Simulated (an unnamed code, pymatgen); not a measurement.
# Mg4Mn2SiHg: how the pattern answers vacancies on the Hg site 1

Space group Amm2 (no. 38), a = 4.7849 Å, b = 5.8439 Å, c = 10.1027 Å.

```
site  atom    x       y       z
  2b    Hg  1/2     1/2  0.1450
  2b    Mn  1/2     1/2  0.6633
  2a    Mn    0     1/2  0.8385
  2a    Si    0     1/2  0.3567
  4e    Mg  1/2  0.2511  0.8983
  4d    Mg    0  0.2449  0.1012
```

The structure is made up (other elements in a known structure type) and was relaxed with DFT (PBEsol) in that symmetry; it need not be stable.

The pattern is calculated, not measured: kinematic powder X-ray diffraction, neutral independent atoms without anomalous dispersion, Lorentz-polarisation factor of an unpolarised beam without monochromator (pymatgen; no thermal factor).

Radiation: Cu Kα (mean) X-rays, λ = 1.54184 Å; lines of intensity 0.1 or more. Sites are counted in the order of the table. The series: vacancies on the Hg site 1. At x = 0.2 the mixed sites hold 0.8 Hg (multiplicity 2), and the other members scale with x.

The cell is held, so positions stay and only intensities move (strongest line of each pattern = 100).

```csv
2θ (°),hkl,x = 0,0.02,0.05,0.2
17.53,011,37.4,35.9,33.6,22.7
17.56,002,35.7,34.9,33.5,26.8
18.54,100,27.6,26.9,25.6,19.6
25.63,111,45.9,44.5,42.3,31.4
25.64,102,48.1,47.4,46.2,40.0
30.60,020,16.9,16.6,16.3,14.3
30.64,013,18.3,17.8,17.1,13.4
35.49,022,18.6,18.3,17.9,15.8
35.55,004,26.3,26.3,26.2,25.6
36.02,120,11.4,11.1,10.6,8.2
36.05,113,11.4,10.8,10.1,6.4
37.60,200,33.7,33.7,33.8,34.0
40.33,122,100.0,100.0,100.0,100.0
40.38,104,24.7,24.6,24.4,23.6
41.77,211,9.5,9.1,8.6,5.9
41.78,202,8.6,8.4,8.1,6.5
47.54,031,3.6,3.5,3.3,2.4
47.59,024,7.1,7.0,6.8,5.6
47.62,015,2.9,2.8,2.6,1.7
49.22,220,8.9,8.8,8.6,7.5
49.25,213,10.2,9.9,9.5,7.5
51.45,131,6.9,6.7,6.4,4.7
51.50,124,11.7,11.5,11.1,9.4
51.53,115,10.2,10.0,9.6,7.9
52.66,222,12.1,11.9,11.6,10.2
52.70,204,16.7,16.7,16.6,16.2
54.41,033,4.0,3.9,3.8,3.0
54.50,006,2.8,2.8,2.7,2.3
```

Among lines that reach an intensity of 2 and stay in both lists, at x = 0.2 113 falls most (11.4 to 6.4). Each list is scaled to its own strongest line, so a change of that line moves all others; ratios of lines are what counts.

The same ends with neutrons of λ = 1.494 Å (no thermal factor), 2θ from 10° to 45°, the lines of either list (24 at most); a dash means under 0.1:

```csv
2θ (°),hkl,x = 0,0.2
16.98,011,100.0,98.9
17.01,002,12.4,11.3
17.96,100,8.2,5.1
24.82,111,62.5,58.7
24.84,102,14.7,27.2
29.62,020,6.2,11.5
29.67,013,9.4,7.1
34.36,022,7.6,6.1
34.41,004,26.3,28.0
34.86,120,4.6,2.9
34.90,113,67.7,68.5
36.39,200,27.7,29.5
39.03,122,94.0,100.0
39.08,104,12.9,12.3
40.41,211,38.5,38.1
40.42,202,4.8,4.4
```

Measured cost of this study's runs, whether or not they are used above (Mg4Mn2SiHg), all on 4 threads of Arm Neoverse V2, shared host:

| program | run | level | atoms | k-mesh | cutoff | runs | wall time |
| --- | --- | --- | --- | --- | --- | --- | --- |
| pymatgen | X-ray powder pattern | – | – | – | – | 4 | 1.1 s each |
| pymatgen | neutron powder pattern | – | – | – | – | 2 | 1.1 s each |
| unnamed code | cell relaxation | PBEsol, spin-polarised | 8 | 6×5×5 | 420 eV | 1 | 3 min |

[Logs are printed without paths, hosts, clocks, repeated set-up lines and the standing remarks that a program may print on its own settings, such as how far it seeks lower states.]

[A formula made up here can match a known compound.]
